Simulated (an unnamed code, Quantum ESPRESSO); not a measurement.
# Band edges of 1T-GeI2, 1 layer under strain, part 2 of 2

Aim: band edges, gap and stiffness of 1T-GeI2, 1 layer under biaxial strain.

Quantum ESPRESSO 7.5; plane-wave DFT, PBE, GBRV ultrasoft pseudopotentials; geometry by the unnamed code with PAW datasets.

So far: Starting point; Relaxation with the unnamed code.

**3. Running the series**

Under ESM bc1 levels count from the vacuum, or from the mean of the two vacuum levels where the sheet has a dipole, so band edges at unlike strains can be compared.

Level of this step: plane-wave DFT, PBE, GBRV ultrasoft pseudopotentials (Quantum ESPRESSO 7.5).

Input file run.py:

```python
import json
import numpy as np
from ase import Atoms
from ase.calculators.espresso import Espresso, EspressoProfile

profile = EspressoProfile(command='mpirun -n 4 pw.x -nk 4', pseudo_dir='../pseudo')
pseudopotentials = {'Ge': 'ge_pbe_v1.4.uspp.F.UPF', 'I': 'i_pbe_v1.uspp.F.UPF'}
system = {'ecutwfc': 40, 'ecutrho': 200, 'occupations': 'smearing', 'smearing': 'fd', 'degauss': 0.002}


def calculator(name, kpts, **extra):
    data = dict(control=dict(tprnfor=True, verbosity='high', disk_io='none'),
                system=system | extra,
                electrons=dict(conv_thr=1e-09, mixing_beta=0.4, mixing_mode='plain',
                               electron_maxstep=100))
    return Espresso(profile=profile, directory=name, pseudopotentials=pseudopotentials, kpts=kpts, input_data=data)


def centre(atoms):
    z = atoms.positions[:, 2]
    atoms.positions[:, 2] -= (z.max() + z.min()) / 2  # ESM wants the slab about z = 0
    return atoms

sheet = Atoms(
    ['I', 'Ge', 'I'],
    scaled_positions=[
        [0.6666666667, 0.3333333333, 0.3962846358],
        [0.0000000000, 0.0000000000, 0.5000001575],
        [0.3333333333, 0.6666666667, 0.6037152067]],
    cell=[
        [4.311026947265, 0.000000000000, 0.000000000000],
        [-2.155513473633, 3.733458852731, 0.000000000000],
        [0.000000000000, 0.000000000000, 16.788854382000]],
    pbc=True)

rows = []
for strain in [-0.03, -0.015, 0.0, 0.015, 0.03]:
    atoms = sheet.copy()
    atoms.set_cell(sheet.cell.array * [[1 + strain], [1 + strain], [1]], scale_atoms=True)
    atoms = centre(atoms)
    atoms.calc = calculator(f's{strain:+.3f}', (12, 12, 1), assume_isolated='esm', esm_bc='bc1', nbnd=18)
    energy = atoms.get_potential_energy()
    levels = np.array([atoms.calc.get_eigenvalues(kpt=i) for i in range(len(atoms.calc.get_ibz_k_points()))])
    top, bottom = levels[:, 13].max(), levels[:, 14].min()
    direct = (levels[:, 14] - levels[:, 13]).min()
    rows.append([strain, energy, top, bottom, direct])
    print(f'strain {strain:+.3f}: E = {energy:.5f} eV, valence top {top:.3f}, conduction bottom {bottom:.3f}, '
          f'gap {bottom - top:.3f}, least direct gap {direct:.3f} eV')

x, energy, top, bottom, direct = np.array(rows).T
area = np.linalg.norm(np.cross(*sheet.cell[:2]))
stiffness = np.polyfit(x, energy, 2)[0] / area * 16.0218  # C11 + C12, heights clamped
print(f'valence and conduction edges move by {np.polyfit(x, top, 1)[0]:.2f} and {np.polyfit(x, bottom, 1)[0]:.2f} eV per unit biaxial strain')
print(f'C11 + C12 with clamped heights: {stiffness:.1f} N/m')
json.dump(dict(rows=rows, stiffness=stiffness), open('result.json', 'w'))
```

On the command line:

```bash
$ OMP_NUM_THREADS=1 python run.py
```

What it wrote:

```text
strain -0.030: E = -4694.31702 eV, valence top -5.723, conduction bottom -3.594, gap 2.130, least direct gap 2.542 eV
strain -0.015: E = -4694.34660 eV, valence top -5.880, conduction bottom -3.754, gap 2.127, least direct gap 2.555 eV
strain +0.000: E = -4694.35396 eV, valence top -6.023, conduction bottom -3.902, gap 2.121, least direct gap 2.554 eV
strain +0.015: E = -4694.34167 eV, valence top -6.149, conduction bottom -4.041, gap 2.109, least direct gap 2.533 eV
strain +0.030: E = -4694.31175 eV, valence top -6.261, conduction bottom -4.170, gap 2.091, least direct gap 2.507 eV
valence and conduction edges move by -8.96 and -9.59 eV per unit biaxial strain
C11 + C12 with clamped heights: 43.8 N/m
```

The input that ASE wrote for the first run, and its log:

```
&CONTROL
   verbosity        = 'high'
   tprnfor          = .true.
   disk_io          = 'none'
   pseudo_dir       = '../pseudo'
/
&SYSTEM
   nbnd             = 18
   ecutwfc          = 40
   ecutrho          = 200
   occupations      = 'smearing'
   degauss          = 0.002
   smearing         = 'fd'
   assume_isolated  = 'esm'
   esm_bc           = 'bc1'
   ntyp             = 2
   nat              = 3
   ibrav            = 0
/
&ELECTRONS
   electron_maxstep = 100
   conv_thr         = 1e-09
   mixing_mode      = 'plain'
   mixing_beta      = 0.4
/
&IONS
/
&CELL
/
&FCP
/
&RISM
/
ATOMIC_SPECIES
I 126.90447 i_pbe_v1.uspp.F.UPF
Ge 72.63 ge_pbe_v1.4.uspp.F.UPF

K_POINTS automatic
12 12 1  0 0 0

CELL_PARAMETERS angstrom
4.18169613884705 0.00000000000000 0.00000000000000
-2.09084806942401 3.62145508714907 0.00000000000000
0.00000000000000 0.00000000000000 16.78885438200000

ATOMIC_POSITIONS angstrom
I 2.0908480696 1.2071516956 -1.7412608246  
Ge 0.0000000000 0.0000000000 0.0000039664  
I -0.0000000002 2.4143033916 1.7412608246
```

```text
Program PWSCF v.7.5 starts
[citation notice left out]

     Parallel version (MPI & OpenMP), running on       4 processor cores
     Number of MPI processes:                 4
     Threads/MPI process:                     1

     MPI processes distributed on     1 nodes
[... 1 line left out ...]

Warning: card &CELL ignored
Warning: card &FCP ignored
Warning: card &RISM ignored

     Current dimensions of program PWSCF are:
     Max number of different atomic species (ntypx) = 10
     Max number of k-points (npk) =  40000
     Max angular momentum in pseudopotentials (lmaxx) =  4
     Message from routine setup:
     using ibrav=0 with symmetry is DISCOURAGED, use correct ibrav instead

     K-points division:     npool     =       4
     Subspace diagonalization in iterative solution of the eigenvalue problem:
     a serial algorithm will be used

     G-vector sticks info
     --------------------
     sticks:   dense  smooth     PW     G-vecs:    dense   smooth      PW
     Sum         859     685    199                81917    58603    9375

     Using Slab Decomposition

     bravais-lattice index     =            0
     lattice parameter (alat)  =       7.9023  a.u.
     unit-cell volume          =    1715.7470 (a.u.)^3
     number of atoms/cell      =            3
     number of atomic types    =            2
     number of electrons       =        28.00
     number of Kohn-Sham states=           18
     kinetic-energy cutoff     =      40.0000  Ry
     charge density cutoff     =     200.0000  Ry
     scf convergence threshold =      1.0E-09
     mixing beta               =       0.4000
     number of iterations used =            8  plain     mixing
     Exchange-correlation=  SLA  PW   PBX  PBC
                           (   1   4   3   4   0   0   0)

     Effective Screening Medium Method
     =================================
     Boundary Conditions: Vacuum-Slab-Vacuum
     total charge in unit cell        =   0.0000
     grid points for fit at edges     =        4

[... 10 lines left out ...]
     PseudoPot. # 1 for I  read from file:
     ../pseudo/i_pbe_v1.uspp.F.UPF
     Pseudo is Ultrasoft + core correction, Zval =  7.0
     Generated by new atomic code, or converted to UPF format
     Using radial grid of  893 points,  6 beta functions with:
                l(1) =   0
                l(2) =   0
                l(3) =   1
                l(4) =   1
                l(5) =   2
                l(6) =   2
     Q(r) pseudized with  8 coefficients,  rinner =    1.500   1.500   1.500
                                                       1.500   1.500

     PseudoPot. # 2 for Ge read from file:
     ../pseudo/ge_pbe_v1.4.uspp.F.UPF
     Pseudo is Ultrasoft + core correction, Zval = 14.0
     Generated by new atomic code, or converted to UPF format
     Using radial grid of  873 points,  6 beta functions with:
                l(1) =   0
[... 595 lines left out ...]

          k = 0.0000 0.0000 0.0000 (  7197 PWs)   bands (ev):

   -29.9302 -29.9302 -29.9265 -29.9253 -29.9253 -18.6199 -17.8461 -12.4247
    -7.4805  -6.8748  -6.8748  -6.6249  -6.6249  -6.2836  -3.5937  -3.0034
    -3.0034  -0.8377

     occupation numbers
     1.0000   1.0000   1.0000   1.0000   1.0000   1.0000   1.0000   1.0000
     1.0000   1.0000   1.0000   1.0000   1.0000   1.0000   0.0000   0.0000
     0.0000   0.0000

[... 144 lines left out ...]

     the Fermi energy is    -4.3275 ev

!    total energy              =    -345.02596764 Ry
     estimated scf accuracy    <          2.2E-10 Ry
     smearing contrib. (-TS)   =      -0.00000000 Ry
     internal energy E=F+TS    =    -345.02596764 Ry

     The total energy is F=E-TS. E is the sum of the following terms:
     one-electron contribution =     381.01499950 Ry
     hartree contribution      =    -182.86408018 Ry
     xc contribution           =    -154.99627488 Ry
     ewald contribution        =    -388.18061208 Ry

     convergence has been achieved in  25 iterations

     negative rho (up, down):  5.504E-05 0.000E+00

     Forces acting on atoms (cartesian axes, Ry/au):

     atom    1 type  1   force =     0.00000000    0.00000000   -0.00963931
     atom    2 type  2   force =     0.00000000   -0.00000000    0.00000000
     atom    3 type  1   force =     0.00000000    0.00000000    0.00963931
     The non-local contrib.  to forces
     atom    1 type  1   force =     0.00000000    0.00000000    0.12140647
     atom    2 type  2   force =     0.00000000   -0.00000000    0.00000000
     atom    3 type  1   force =     0.00000000   -0.00000000   -0.12140647
     The ionic contribution  to forces
     atom    1 type  1   force =    -0.00000000    0.00000000  -31.28615743
     atom    2 type  2   force =    -0.00000000    0.00000000    0.00003390
     atom    3 type  1   force =     0.00000000   -0.00000000   31.28612353
     The local contribution  to forces
     atom    1 type  1   force =    -0.00000000    0.00000000   31.17341664
     atom    2 type  2   force =     0.00000000   -0.00000000   -0.00179159
     atom    3 type  1   force =     0.00000000   -0.00000000  -31.17341801
     The core correction contribution to forces
     atom    1 type  1   force =     0.00000000   -0.00000000   -0.01829886
     atom    2 type  2   force =     0.00000000   -0.00000000   -0.00020757
     atom    3 type  1   force =    -0.00000000    0.00000000    0.01829886
     The Hubbard contrib.    to forces
     atom    1 type  1   force =     0.00000000    0.00000000    0.00000000
     atom    2 type  2   force =     0.00000000    0.00000000    0.00000000
     atom    3 type  1   force =     0.00000000    0.00000000    0.00000000
     The SCF correction term to forces
     atom    1 type  1   force =    -0.00000000   -0.00000000   -0.00002377
     atom    2 type  2   force =     0.00000000    0.00000000    0.00000000
     atom    3 type  1   force =    -0.00000000   -0.00000000    0.00002377

     Total force =     0.013632     Total SCF correction =     0.000034
     Message from routine punch:
     Nothing written, as per user request (disk_io='none')

[... 1 line left out ...]

[... 1 line left out ...]

[... 1 line left out ...]

[... 3 lines left out ...]

[... 1 line left out ...]

[... 2 lines left out ...]

[... 1 line left out ...]

[... 1 line left out ...]

=------------------------------------------------------------------------------=
   JOB DONE.
=------------------------------------------------------------------------------=
```

Read from the output:

* biaxial stiffness: 43.81 N/m

Table of band edge from the vacuum level by biaxial strain:

| biaxial strain (%) | valence top (eV) | conduction bottom (eV) |
| --- | --- | --- |
| -3.00 | -5.72 | -3.59 |
| -1.50 | -5.88 | -3.75 |
| 0.00 | -6.02 | -3.90 |
| 1.50 | -6.15 | -4.04 |
| 3.00 | -6.26 | -4.17 |

The gap by biaxial strain:

| biaxial strain (%) | on the mesh (eV) | least direct (eV) |
| --- | --- | --- |
| -3.00 | 2.13 | 2.54 |
| -1.50 | 2.13 | 2.56 |
| 0.00 | 2.12 | 2.55 |
| 1.50 | 2.11 | 2.53 |
| 3.00 | 2.09 | 2.51 |

The energy over the lowest by biaxial strain:

| biaxial strain (%) | energy over the lowest (meV) |
| --- | --- |
| -3.00 | 36.9 |
| -1.50 | 7.36 |
| 0.00 | 0 |
| 1.50 | 12.3 |
| 3.00 | 42.2 |

**4. The script: PBE, SG15 norm-conserving**

Level of this step: plane-wave DFT, PBE, SG15 norm-conserving pseudopotentials (Quantum ESPRESSO 7.5).

run.py, as its differences from the input of step 3:

```diff
@@ -6,4 +6,4 @@
 profile = EspressoProfile(command='mpirun -n 4 pw.x -nk 4', pseudo_dir='../pseudo')
-pseudopotentials = {'Ge': 'ge_pbe_v1.4.uspp.F.UPF', 'I': 'i_pbe_v1.uspp.F.UPF'}
-system = {'ecutwfc': 40, 'ecutrho': 200, 'occupations': 'smearing', 'smearing': 'fd', 'degauss': 0.002}
+pseudopotentials = {'Ge': 'Ge_ONCV_PBE-1.2.upf', 'I': 'I_ONCV_PBE-1.2.upf'}
+system = {'ecutwfc': 60, 'ecutrho': 240, 'occupations': 'smearing', 'smearing': 'fd', 'degauss': 0.002}
 
@@ -40,7 +40,7 @@
     atoms = centre(atoms)
-    atoms.calc = calculator(f's{strain:+.3f}', (12, 12, 1), assume_isolated='esm', esm_bc='bc1', nbnd=18)
+    atoms.calc = calculator(f's{strain:+.3f}', (12, 12, 1), assume_isolated='esm', esm_bc='bc1', nbnd=28)
     energy = atoms.get_potential_energy()
     levels = np.array([atoms.calc.get_eigenvalues(kpt=i) for i in range(len(atoms.calc.get_ibz_k_points()))])
-    top, bottom = levels[:, 13].max(), levels[:, 14].min()
-    direct = (levels[:, 14] - levels[:, 13]).min()
+    top, bottom = levels[:, 23].max(), levels[:, 24].min()
+    direct = (levels[:, 24] - levels[:, 23]).min()
     rows.append([strain, energy, top, bottom, direct])
```

On the command line:

```bash
$ OMP_NUM_THREADS=1 python run.py
```

What it wrote:

```text
strain -0.030: E = -7333.62238 eV, valence top -5.741, conduction bottom -3.609, gap 2.132, least direct gap 2.543 eV
strain -0.015: E = -7333.65404 eV, valence top -5.897, conduction bottom -3.769, gap 2.128, least direct gap 2.556 eV
strain +0.000: E = -7333.66293 eV, valence top -6.039, conduction bottom -3.918, gap 2.121, least direct gap 2.555 eV
strain +0.015: E = -7333.65209 eV, valence top -6.164, conduction bottom -4.056, gap 2.108, least direct gap 2.533 eV
strain +0.030: E = -7333.62351 eV, valence top -6.274, conduction bottom -4.185, gap 2.089, least direct gap 2.506 eV
valence and conduction edges move by -8.89 and -9.60 eV per unit biaxial strain
C11 + C12 with clamped heights: 44.3 N/m
```

Read from the output:

```
biaxial stiffness : 44.31 N/m
```

Band edge from the vacuum level against biaxial strain:

| biaxial strain (%) | valence top (eV) | conduction bottom (eV) |
| --- | --- | --- |
| -3.00 | -5.74 | -3.61 |
| -1.50 | -5.90 | -3.77 |
| 0.00 | -6.04 | -3.92 |
| 1.50 | -6.16 | -4.06 |
| 3.00 | -6.27 | -4.19 |

Table of gap by biaxial strain:

| biaxial strain (%) | on the mesh (eV) | least direct (eV) |
| --- | --- | --- |
| -3.00 | 2.13 | 2.54 |
| -1.50 | 2.13 | 2.56 |
| 0.00 | 2.12 | 2.56 |
| 1.50 | 2.11 | 2.53 |
| 3.00 | 2.09 | 2.51 |

The energy over the lowest by biaxial strain:

| biaxial strain (%) | energy over the lowest (meV) |
| --- | --- |
| -3.00 | 40.5 |
| -1.50 | 8.88 |
| 0.00 | 0 |
| 1.50 | 10.8 |
| 3.00 | 39.4 |

**5. Worked from the printed numbers**

Under equal strain ε in the plane, E = A (C11 + C12) ε². From the points at ±1.5 %: d²E/dε² = (7.36 + 12.29 − 2 × 0.00) meV / 0.015² = 87 eV, and 87/(2 × 16.095 Å²) × 16.02 = 43 N/m.

**6. Outcome**

```json
{
 "C11 + C12, heights clamped, PBE, GBRV ultrasoft": "44 N/m",
 "gap on the mesh at zero strain, PBE, GBRV ultrasoft": "2.12 eV",
 "valence top below the vacuum at zero strain, PBE, GBRV ultrasoft": "6.02 eV",
 "shift of the valence top per unit biaxial strain, PBE, GBRV ultrasoft": "-9.0 eV",
 "shift of the conduction bottom per unit biaxial strain, PBE, GBRV ultrasoft": "-9.6 eV",
 "C11 + C12, heights clamped, PBE, SG15 norm-conserving": "44 N/m",
 "gap on the mesh at zero strain, PBE, SG15 norm-conserving": "2.12 eV",
 "valence top below the vacuum at zero strain, PBE, SG15 norm-conserving": "6.04 eV",
 "shift of the valence top per unit biaxial strain, PBE, SG15 norm-conserving": "-8.9 eV",
 "shift of the conduction bottom per unit biaxial strain, PBE, SG15 norm-conserving": "-9.6 eV"
}
```

In words: The sheet's biaxial stiffness comes to 44 N/m and its gap at zero strain to 2.12 eV (PBE, GBRV ultrasoft). From −3 % to +3 % the gap on the mesh goes from 2.13 to 2.09 eV; it is indirect at every strain. Heights are clamped under strain, which makes a sheet with several atomic planes too stiff. Semilocal gaps are too small. Spin-orbit coupling is left out; depending on the atoms that carry the levels of interest, it can split and shift them by tens to hundreds of meV.

[Logs are printed without paths, hosts, clocks, repeated set-up lines and the standing remarks that a program may print on its own settings, such as how far it seeks lower states.]

[Hosts, paths, dates, database ids (printed as entryN), source tags and the programs' standing remarks are cut or masked in the printed files.]

[Maps of the electrostatic potential energy from the unnamed code leave out the sawtooth potential of an applied field or a dipole correction, so their vacuum need not be flat; planar profiles and work functions include it.]
